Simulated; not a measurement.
**Simulated STM of Fe monolayer on Mg(0001), started antiferromagnetic**

Aim: Tersoff-Hamann images and vacuum spectra of Fe monolayer on Mg(0001), started antiferromagnetic.

Program: an electronic-structure code. Level of theory: plane-wave DFT, PBE, built-in PAW, in the first sound run; inputs show where later runs differ. Results are calculated unless marked as measured.

This is a report of a sequence of runs, with most program output left out.

In doubt: warnings of the run leave room for a lower electronic state, so energies may not be the lowest and differences between runs may mislead.

### Step 1. Set-up

The cell holds 10 atoms: 8 Mg and 2 Fe. Its edges and angles: a = 6.420 Å, b = 3.210 Å, c = 27.326 Å, α = 90.0°, β = 90.0°, γ = 60.0°. Vacuum lies along c.

### Step 2. Relaxing the slab

The structure is relaxed first, because levels and dipoles at a surface follow the positions of the outer atoms.

File input.yaml:

```yaml
crystal:
  lattice:
    - [6.42, 0.0, 0.0]
    - [1.605, 2.7799415461, 0.0]
    - [0.0, 0.0, 27.3262558298]
  atoms:
    - { symbol: Mg, position: [0.0, 0.0, 0.3110561525] }
    - { symbol: Mg, position: [0.5, 0.0, 0.3110561525] }
    - { symbol: Mg, position: [0.33333333, 0.66666667, 0.4064413387] }
    - { symbol: Mg, position: [0.83333333, 0.66666667, 0.4064413387] }
    - { symbol: Mg, position: [0.0, 0.0, 0.5018265248] }
    - { symbol: Mg, position: [0.5, 0.0, 0.5018265248] }
    - { symbol: Mg, position: [0.33333333, 0.66666667, 0.597211711] }
    - { symbol: Mg, position: [0.83333333, 0.66666667, 0.597211711] }
    - { symbol: Fe, position: [0.0, 0.0, 0.6889438475], spin: 3.0 }
    - { symbol: Fe, position: [0.5, 0.0, 0.6889438475], spin: -3.0 }
magnetization:
  spin_polarized: true
kpoints:
  mp_grid: { grid: [5, 10, 1] }
hamiltonian:
  xc: pbe
scf:
  occupations: { method: fermi_dirac, width: 0.1 }
  convergence: { dr2_threshold: 1.0e-08 }
efield:
  axis: 3
  dipole_correction: true
  ramp_position: 0.97
  ramp_width: 0.06
relax:
  f_tol: 0.015
  max_steps: 90
  constraints: [{ sites: [0, 1, 2, 3] }]
output:
  write_potential: true
  write_density: true
  volumetric_format: npy
```

Launch:

```
$ dft run input.yaml --threads 4 --pin off --max-ram 6144MiB --backend cpu --events-out ev --progress --plain --runs-dir out
```

Wall time 3 min (4 threads of Intel Xeon Platinum 8488C (Sapphire Rapids), shared host); peak memory 1.7 GiB; 12 min of CPU time.

The steps of the relaxation:

| step | energy less that of the first step (eV) | largest force component (eV/Å) |
| --- | --- | --- |
| 1 | 0.0000 | 0.6760 |
| 2 | -0.3172 | 0.3443 |
| 3 | -0.3584 | 0.2421 |
| 4 | -0.3752 | 0.0276 |
| 5 | -0.3755 | 0.0019 |

Forces are held to the 2 operations that the run works with; a distortion that breaks them can't arise in this run.

The atoms that moved most (Å):

| atom | dx | dy | dz | length |
| --- | --- | --- | --- | --- |
| Fe9 | -0.007 | 0.004 | -0.373 | 0.373 |
| Fe10 | -0.007 | 0.004 | -0.373 | 0.373 |
| Mg8 | -0.003 | 0.002 | 0.077 | 0.077 |
| Mg7 | -0.003 | 0.002 | 0.077 | 0.077 |
| Mg6 | 0.002 | -0.001 | 0.041 | 0.041 |
| Mg5 | 0.002 | -0.001 | 0.041 | 0.041 |

Final coordinates:

```cif
data_structure
_symmetry_space_group_name_H-M 'P 1'
_symmetry_Int_Tables_number 1
_cell_length_a 6.4200
_cell_length_b 3.2100
_cell_length_c 27.3263
_cell_angle_alpha 90.000
_cell_angle_beta 90.000
_cell_angle_gamma 60.000
_cell_volume 487.70
loop_
_atom_site_label
_atom_site_type_symbol
_atom_site_fract_x
_atom_site_fract_y
_atom_site_fract_z
_atom_site_occupancy
Mg1 Mg 0.00000 0.00000 0.31106 1
Mg2 Mg 0.50000 0.00000 0.31106 1
Mg3 Mg 0.33333 0.66667 0.40644 1
Mg4 Mg 0.83333 0.66667 0.40644 1
Mg5 Mg 0.00035 0.99965 0.50332 1
Mg6 Mg 0.50035 0.99965 0.50332 1
Mg7 Mg 0.33279 0.66721 0.60002 1
Mg8 Mg 0.83279 0.66721 0.60002 1
Fe9 Fe 0.99856 0.00144 0.67529 1
Fe10 Fe 0.49856 0.00144 0.67529 1
```

This step gave:

| Item | Value |
| --- | --- |
| energy at zero smearing | -24346.4057 eV |
| work function, upper face | 4.082 eV |
| work function, lower face | 3.746 eV |
| dipole along the normal | -0.03309 e·Å |
| step between the vacuum levels | 0.3355 eV |

Site moment by atom:

| atom | site moment (μB) |
| --- | --- |
| Mg1 | 0.00 |
| Mg2 | 0.00 |
| Mg3 | 0.00 |
| Mg4 | 0.00 |
| Mg5 | 0.01 |
| Mg6 | -0.01 |
| Mg7 | 0.02 |
| Mg8 | -0.02 |
| Fe9 | 3.04 |
| Fe10 | -3.04 |

The relaxation took 5 steps and lowered the energy by 0.38 eV; the largest force on the free atoms ends at 0.0019 eV/Å.

The work function of the upper face is 4.08 eV.

### Step 3. Images and spectra

This step: plane-wave DFT, PBE, built-in PAW; Tersoff-Hamann images.

In the Tersoff-Hamann model the current follows the density of the states between the Fermi level and the bias, at the tip's place. That density is a faint tail, so the mesh is dense, empty bands are added and converged tightly, and narrow windows give the spectrum.

File input.yaml:

```yaml
crystal:
  lattice:
    - [6.42, 0.0, 0.0]
    - [1.605, 2.7799415461, 0.0]
    - [0.0, 0.0, 27.3262558298]
  atoms:
    - { symbol: Mg, position: [0.0, 0.0, 0.3110561525] }
    - { symbol: Mg, position: [0.5, 0.0, 0.3110561525] }
    - { symbol: Mg, position: [0.33333333, 0.66666667, 0.4064413387] }
    - { symbol: Mg, position: [0.83333333, 0.66666667, 0.4064413387] }
    - { symbol: Mg, position: [0.0003534566, -0.0003534566, 0.50331904] }
    - { symbol: Mg, position: [0.5003534896, -0.0003534896, 0.5033190539] }
    - { symbol: Mg, position: [0.332786895, 0.667213105, 0.6000244744] }
    - { symbol: Mg, position: [0.8327873404, 0.6672126596, 0.6000245237] }
    - { symbol: Fe, position: [-0.0014380769, 0.0014380769, 0.6752857465], spin: 3.0 }
    - { symbol: Fe, position: [0.4985616531, 0.0014383469, 0.6752857511], spin: -3.0 }
magnetization:
  spin_polarized: true
kpoints:
  mp_grid: { grid: [12, 24, 1] }
hamiltonian:
  xc: pbe
scf:
  occupations: { method: fermi_dirac, width: 0.05 }
  convergence: { dr2_threshold: 1.0e-09 }
  n_extra_bands: 22
efield:
  axis: 3
  dipole_correction: true
  ramp_position: 0.97
  ramp_width: 0.06
output:
  band_densities:
    - { e_range: [-0.2, 0] }
    - { e_range: [-0.7, 0] }
    - { e_range: [-1.5, 0] }
    - { e_range: [0, 0.2] }
    - { e_range: [0, 0.7] }
    - { e_range: [0, 1.5] }
    - { e_range: [-2.0, -1.8] }
    - { e_range: [-1.8, -1.6] }
    - { e_range: [-1.6, -1.4] }
    - { e_range: [-1.4, -1.2] }
    - { e_range: [-1.2, -1.0] }
    - { e_range: [-1.0, -0.8] }
    - { e_range: [-0.8, -0.6] }
    - { e_range: [-0.6, -0.4] }
    - { e_range: [-0.4, -0.2] }
    - { e_range: [0.2, 0.4] }
    - { e_range: [0.4, 0.6] }
    - { e_range: [0.6, 0.8] }
    - { e_range: [0.8, 1.0] }
    - { e_range: [1.0, 1.2] }
    - { e_range: [1.2, 1.4] }
    - { e_range: [1.4, 1.6] }
    - { e_range: [1.6, 1.8] }
    - { e_range: [1.8, 2.0] }
  band_residual_tolerance: 0.0001
  dos: { projected: true, e_range: [-5, 4] }
  write_potential: true
  write_density: true
  volumetric_format: npy
```

It took 4.9 min on 4 threads; peak memory 6 GiB; 19 min of CPU time.

This step gave:

- energy at zero smearing: -24346.4018 eV
- work function, upper face: 4.051 eV
- work function, lower face: 3.743 eV
- dipole along the normal: -0.03036 e·Å
- decay constant at -0.2 V: 1.057 Å⁻¹
- decay constant at -0.7 V: 1.072 Å⁻¹
- decay constant at -1.5 V: 1.105 Å⁻¹
- decay constant at +0.2 V: 1.025 Å⁻¹
- decay constant at +0.7 V: 1.008 Å⁻¹
- decay constant at +1.5 V: 0.9558 Å⁻¹
- step between the vacuum levels: 0.3078 eV

Tip height over the top atom over a1 and a2. Constant current at the density 3.279e-06 e/Å^3, sample bias +0.2 V.

Ten even steps from '0' (4.992 Å) to '9' (5.005 Å):
```
01369999631003689997420
01368999642003589997530
01368999642013589997531
12368999642113589997531
12368999643113689997532
22468999653223689997532
23468999653223689997532
23469999753233689997632
23469999753234689997633
33469999653234689997633
33569999653334689997633
33569999653334689997533
33569999653234689997533
33579999643234689997533
23579998643234689997532
23579998643234689997532
23569998643234689997532
23469998632124689996432
13469998632124689996421
12469998631123689996421
02469998631013689996420
02469998631013689996410
01369998631003689996410
01369998631003689997420
```
Columns: a1 from 0 to 0.978; rows upwards: a2 from 0 to 0.958.

Tip height over the top atom over a1 and a2. Constant current at the density 1.221e-05 e/Å^3, sample bias +0.7 V, tip polarisation 0.4 along the up spin.

Values in Å, 12 rows by 16 columns, each cell a mean:
```
4.976 4.983 4.995 5.007 5.016 5.022 5.023 5.020 5.016 5.008 5.001 4.992 4.984 4.978 4.973 4.973
4.976 4.983 4.996 5.008 5.018 5.025 5.027 5.024 5.017 5.008 5.001 4.991 4.983 4.976 4.972 4.972
4.975 4.982 4.995 5.008 5.020 5.028 5.030 5.028 5.021 5.011 5.001 4.991 4.982 4.975 4.971 4.971
4.973 4.981 4.994 5.007 5.019 5.029 5.032 5.030 5.024 5.014 5.003 4.991 4.981 4.975 4.970 4.970
4.972 4.980 4.992 5.005 5.018 5.028 5.033 5.032 5.027 5.017 5.006 4.993 4.982 4.975 4.970 4.969
4.971 4.978 4.990 5.003 5.015 5.026 5.032 5.033 5.029 5.019 5.008 4.995 4.984 4.975 4.970 4.969
4.972 4.978 4.988 5.000 5.013 5.024 5.030 5.032 5.029 5.020 5.010 4.997 4.986 4.977 4.971 4.969
4.973 4.978 4.988 4.999 5.010 5.020 5.027 5.029 5.027 5.020 5.010 4.999 4.987 4.978 4.972 4.971
4.974 4.979 4.989 4.999 5.009 5.018 5.023 5.026 5.024 5.018 5.010 4.999 4.988 4.979 4.973 4.972
4.975 4.981 4.990 5.000 5.009 5.017 5.021 5.022 5.021 5.015 5.008 4.998 4.988 4.980 4.974 4.972
4.975 4.982 4.992 5.002 5.010 5.017 5.020 5.019 5.017 5.012 5.006 4.996 4.987 4.980 4.974 4.973
4.976 4.983 4.994 5.004 5.013 5.019 5.021 5.019 5.015 5.009 5.003 4.994 4.986 4.979 4.973 4.972
```
Columns: a1 from 0 to 0.978; rows upwards: a2 from 0 to 0.958.

Tip height over the top atom over a1 and a2. Constant current at the density 1.739e-06 e/Å^3, sample bias -0.2 V, tip polarisation 0.4 along the up spin.

Ten even steps from '_' (4.968 Å) to '@' (5.034 Å):
```
##**++--::..________....--==**##%%@@@@@@@@%%##
##**++--::..________....--==**##%%@@@@@@@@%%##
##**++--::..__________..--==**##%%%%@@@@@@%%##
****++--::..__________..--==**##%%%%@@@@%%%%##
**++==--::..__________..--==**##%%%%@@@@%%%%##
**++==--::..__________..--==**##%%%%@@%%%%####
**++==--::..__________..--==**##%%%%@@%%%%##**
**++==--::..__________..--==**##%%%%@@%%%%##**
**++==--::..__________..--==**##%%%%@@%%%%##**
++++==--::..__________..--==**##%%@@@@%%%%##**
++==----::..__________..::==**##%%@@@@%%%%##**
++==----::..__________..::==**##%%@@@@@@%%##**
++==--::::..__________..::==**##%%@@@@@@%%##**
++==--::....__________..::==**##%%@@@@@@%%##**
**==--::....__________..--==**##%%@@@@@@%%##**
**++--::....__________..--==**##%%@@@@@@@@%%**
**++--::....__________..--==**##%%@@@@@@@@%%##
**++==::....__________..--==**##%%@@@@@@@@%%##
**++==--::..__________..--==**##%%@@@@@@@@%%##
**++==--::..________....--==**##%%@@@@@@@@%%##
##++==--::..________....--==**##%%@@@@@@@@%%##
##**==--::..________....--==**##%%@@@@@@@@%%##
##**==--::..________....--==**##%%@@@@@@@@%%##
##**++--::..________....--==**##%%@@@@@@@@%%##
```
Columns: a1 from 0 to 0.978; rows upwards: a2 from 0 to 0.958.

Tip height over the top atom over a1 and a2. Constant current at the density 5.654e-06 e/Å^3, sample bias -0.7 V, tip polarisation 0.4 along the up spin.

Values in Å, 12 rows by 16 columns, each cell a mean:
```
5.042 5.037 5.025 5.009 4.989 4.970 4.958 4.951 4.953 4.966 4.981 4.999 5.015 5.029 5.040 5.044
5.042 5.037 5.025 5.009 4.990 4.970 4.957 4.950 4.953 4.966 4.981 4.998 5.015 5.028 5.038 5.043
5.042 5.037 5.025 5.009 4.990 4.970 4.956 4.949 4.952 4.965 4.981 4.998 5.014 5.027 5.037 5.042
5.040 5.036 5.024 5.009 4.990 4.969 4.955 4.948 4.952 4.965 4.980 4.998 5.014 5.027 5.036 5.040
5.039 5.034 5.023 5.008 4.990 4.969 4.955 4.947 4.950 4.964 4.980 4.998 5.015 5.027 5.036 5.039
5.038 5.033 5.022 5.008 4.989 4.970 4.955 4.947 4.950 4.963 4.979 4.998 5.015 5.027 5.036 5.039
5.038 5.033 5.022 5.007 4.989 4.970 4.956 4.948 4.950 4.963 4.979 4.999 5.016 5.028 5.037 5.039
5.039 5.033 5.022 5.007 4.989 4.970 4.957 4.949 4.951 4.963 4.979 4.999 5.016 5.030 5.038 5.040
5.040 5.034 5.022 5.007 4.989 4.971 4.957 4.950 4.952 4.964 4.979 4.999 5.017 5.031 5.039 5.042
5.042 5.036 5.022 5.007 4.989 4.971 4.958 4.951 4.953 4.964 4.980 4.999 5.017 5.031 5.040 5.043
5.042 5.037 5.024 5.007 4.989 4.971 4.958 4.951 4.953 4.965 4.980 4.999 5.017 5.031 5.041 5.044
5.042 5.037 5.025 5.008 4.989 4.971 4.958 4.951 4.953 4.965 4.980 4.999 5.016 5.030 5.041 5.044
```
Columns: a1 from 0 to 0.978; rows upwards: a2 from 0 to 0.958.

Density over a1 and a2. Constant height 5 Å over the top atom, sample bias +1.5 V.

Ten even steps from '_' (3.12 × 1e-5 e/Å³) to '@' (3.14 × 1e-5 e/Å³):
```
@@@@@@##++::::--**%%@@@@@@@@%%++--::--**@@@@@@
@@@@@@%%++--::::++%%@@@@@@@@%%**--::--++%%@@@@
@@@@@@%%++--..::==##@@@@@@@@%%**==::::==##@@@@
@@@@@@%%**--....--++%%@@@@@@%%**==::::--++%%@@
@@@@@@%%**--....::==**%%%%%%%%**==::..::==**%%
##%%%%##++--..__..--++##%%%%##**==::....--++##
**####**++--..____::==++**##**++==::....::==++
==++**++==--..____..::==++**++++--::..__..::==
--========--..____....::========--::..__..::--
::::------::....____....::------::::........::
......::::::::............::::::::::::::......
..........::::::::::....__......::::::::::::..
..______....::::----::..________..::--------::
::..______..::--====--::..______..::--==++==--
--..______..::--++++++--..________::==++**++==
==::________::==******++--..______::==**####++
**--..______::++**####**==::______::==##%%%%##
##++::______::++##%%%%##**--..____::++##@@@@%%
@@##==..__..::++%%@@@@%%##++::____::++##@@@@@@
@@%%++--....::++%%@@@@@@%%**--....::++%%@@@@@@
@@@@##==::..::++%%@@@@@@@@##==::..::==%%@@@@@@
@@@@%%++::..::++%%@@@@@@@@%%**--..::==##@@@@@@
@@@@@@**--::::==##@@@@@@@@@@##==::::==##@@@@@@
@@@@@@##==::::--**@@@@@@@@@@##++::::--**@@@@@@
```
Columns: a1 from 0 to 0.978; rows upwards: a2 from 0 to 0.958.

Local density of states 4 A over the top atom against energy, zero at the Fermi level; values in e/(Å³ eV):

| energy (eV) | mean over the cell | over the first top atom | over the second top atom | over Fe (atom 9) |
| --- | --- | --- | --- | --- |
| -1.90 | 1.5e-5 | 1.5e-5 | 1.5e-5 | 1.5e-5 |
| -1.70 | 2.3e-5 | 2.4e-5 | 2.4e-5 | 2.4e-5 |
| -1.50 | 1.7e-5 | 1.8e-5 | 1.8e-5 | 1.8e-5 |
| -1.30 | 1.9e-5 | 2.0e-5 | 2.0e-5 | 2.0e-5 |
| -1.10 | 1.5e-5 | 1.6e-5 | 1.6e-5 | 1.6e-5 |
| -0.90 | 2.1e-5 | 2.2e-5 | 2.2e-5 | 2.2e-5 |
| -0.70 | 2.8e-5 | 2.8e-5 | 2.8e-5 | 2.8e-5 |
| -0.50 | 6.0e-5 | 6.0e-5 | 6.0e-5 | 6.0e-5 |
| -0.30 | 9.7e-5 | 9.8e-5 | 9.8e-5 | 9.8e-5 |
| -0.10 | 7.4e-5 | 7.5e-5 | 7.5e-5 | 7.5e-5 |
| 0.10 | 1.3e-4 | 1.3e-4 | 1.3e-4 | 1.3e-4 |
| 0.30 | 1.3e-4 | 1.3e-4 | 1.3e-4 | 1.3e-4 |
| 0.50 | 1.3e-4 | 1.3e-4 | 1.3e-4 | 1.3e-4 |
| 0.70 | 1.5e-4 | 1.5e-4 | 1.5e-4 | 1.5e-4 |
| 0.90 | 9.9e-5 | 1.0e-4 | 1.0e-4 | 1.0e-4 |
| 1.10 | 1.8e-4 | 1.9e-4 | 1.9e-4 | 1.9e-4 |
| 1.30 | 1.4e-4 | 1.4e-4 | 1.4e-4 | 1.4e-4 |
| 1.50 | 3.3e-4 | 3.4e-4 | 3.4e-4 | 3.4e-4 |
| 1.70 | 3.0e-4 | 3.1e-4 | 3.1e-4 | 3.1e-4 |
| 1.90 | 3.7e-4 | 3.8e-4 | 3.8e-4 | 3.8e-4 |

The spin polarisation of the vacuum states at 4 A by energy, zero at the Fermi level:

| energy (eV) | mean over the cell | over the first top atom | over the second top atom | over Fe (atom 9) |
| --- | --- | --- | --- | --- |
| -1.90 | -4.4e-5 | 0.331 | -0.331 | 0.331 |
| -1.70 | -4.7e-5 | 0.297 | -0.295 | 0.297 |
| -1.50 | -4.7e-5 | 0.314 | -0.313 | 0.314 |
| -1.30 | -4.6e-5 | 0.397 | -0.396 | 0.397 |
| -1.10 | -4.6e-5 | 0.358 | -0.359 | 0.358 |
| -0.90 | -4.3e-5 | 0.555 | -0.556 | 0.555 |
| -0.70 | -4.4e-5 | 0.661 | -0.664 | 0.661 |
| -0.50 | -5.2e-5 | 0.525 | -0.524 | 0.525 |
| -0.30 | -4.4e-5 | 0.284 | -0.282 | 0.284 |
| -0.10 | -3.6e-5 | 0.116 | -0.130 | 0.116 |
| 0.10 | -1.8e-5 | 0.0260 | -0.0528 | 0.0260 |
| 0.30 | -6.9e-5 | -0.0996 | 0.118 | -0.0996 |
| 0.50 | -6.5e-5 | -0.250 | 0.270 | -0.250 |
| 0.70 | -6.5e-5 | -0.272 | 0.269 | -0.272 |
| 0.90 | -5.7e-5 | -0.0725 | 0.0741 | -0.0725 |
| 1.10 | -5.8e-5 | 0.0713 | -0.0678 | 0.0713 |
| 1.30 | -6.7e-5 | -0.117 | 0.115 | -0.117 |
| 1.50 | -6.8e-5 | -0.0101 | 0.00830 | -0.0101 |
| 1.70 | -6.8e-5 | 0.0450 | -0.0444 | 0.0450 |
| 1.90 | -7.0e-5 | -0.00176 | -8.6e-6 | -0.00176 |

States from -1.5 to 0 eV. Table of planar mean of the window's density by height over the top atom:

| height over the top atom (Å) | planar mean of the window's density (e/Å³) |
| --- | --- |
| 1.50 | 0.0122 |
| 1.75 | 0.00760 |
| 2.00 | 0.00462 |
| 2.25 | 0.00277 |
| 2.50 | 0.00165 |
| 2.75 | 9.7e-4 |
| 3.00 | 5.7e-4 |
| 3.25 | 3.3e-4 |
| 3.50 | 1.9e-4 |
| 3.75 | 1.1e-4 |
| 4.00 | 6.5e-5 |
| 4.25 | 3.7e-5 |
| 4.50 | 2.1e-5 |
| 4.75 | 1.2e-5 |
| 5.00 | 6.9e-6 |
| 5.25 | 3.9e-6 |
| 5.50 | 2.2e-6 |
| 5.75 | 1.3e-6 |
| 6.00 | 7.2e-7 |
| 6.25 | 4.1e-7 |
| 6.50 | 2.3e-7 |
| 6.75 | 1.3e-7 |
| 7.00 | 7.3e-8 |

Projected DOS per atom over height of the atomic layer and energy from the Fermi level. Layers: Mg2 Mg2 Mg2 Mg2 Fe2 from below.

Values in states/eV, 22 rows by 5 columns, each cell a mean:
```
0.06 0.05 0.05 0.08 0.19
0.07 0.06 0.07 0.09 0.27
0.05 0.04 0.06 0.10 0.24
0.09 0.09 0.11 0.10 0.31
0.13 0.07 0.09 0.09 0.29
0.09 0.10 0.10 0.10 0.41
0.10 0.14 0.12 0.14 0.72
0.18 0.11 0.09 0.14 2.09
0.20 0.14 0.12 0.13 2.73
0.13 0.11 0.15 0.11 2.45
0.14 0.13 0.13 0.12 2.52
0.20 0.21 0.19 0.20 1.22
0.25 0.24 0.21 0.21 0.68
0.32 0.27 0.25 0.24 0.67
0.31 0.28 0.25 0.21 1.06
0.33 0.30 0.29 0.14 4.32
0.32 0.29 0.28 0.21 5.18
0.32 0.28 0.28 0.23 1.77
0.32 0.29 0.28 0.28 0.53
0.24 0.22 0.28 0.25 0.24
0.22 0.21 0.26 0.24 0.18
0.24 0.21 0.28 0.24 0.18
```
Columns: height of the atomic layer (Å) from 8.5 to 18.5 (not evenly spaced); rows upwards: energy from the Fermi level (eV) from -4.97 to 3.92.

(Continued in part 2 of 2.)

[Logs are printed without paths, hosts, clocks, repeated set-up lines and the standing remarks that a program may print on its own settings, such as how far it seeks lower states.]

[Hosts, paths, dates, database ids (printed as entryN), source tags and the programs' standing remarks are cut or masked in the printed files.]
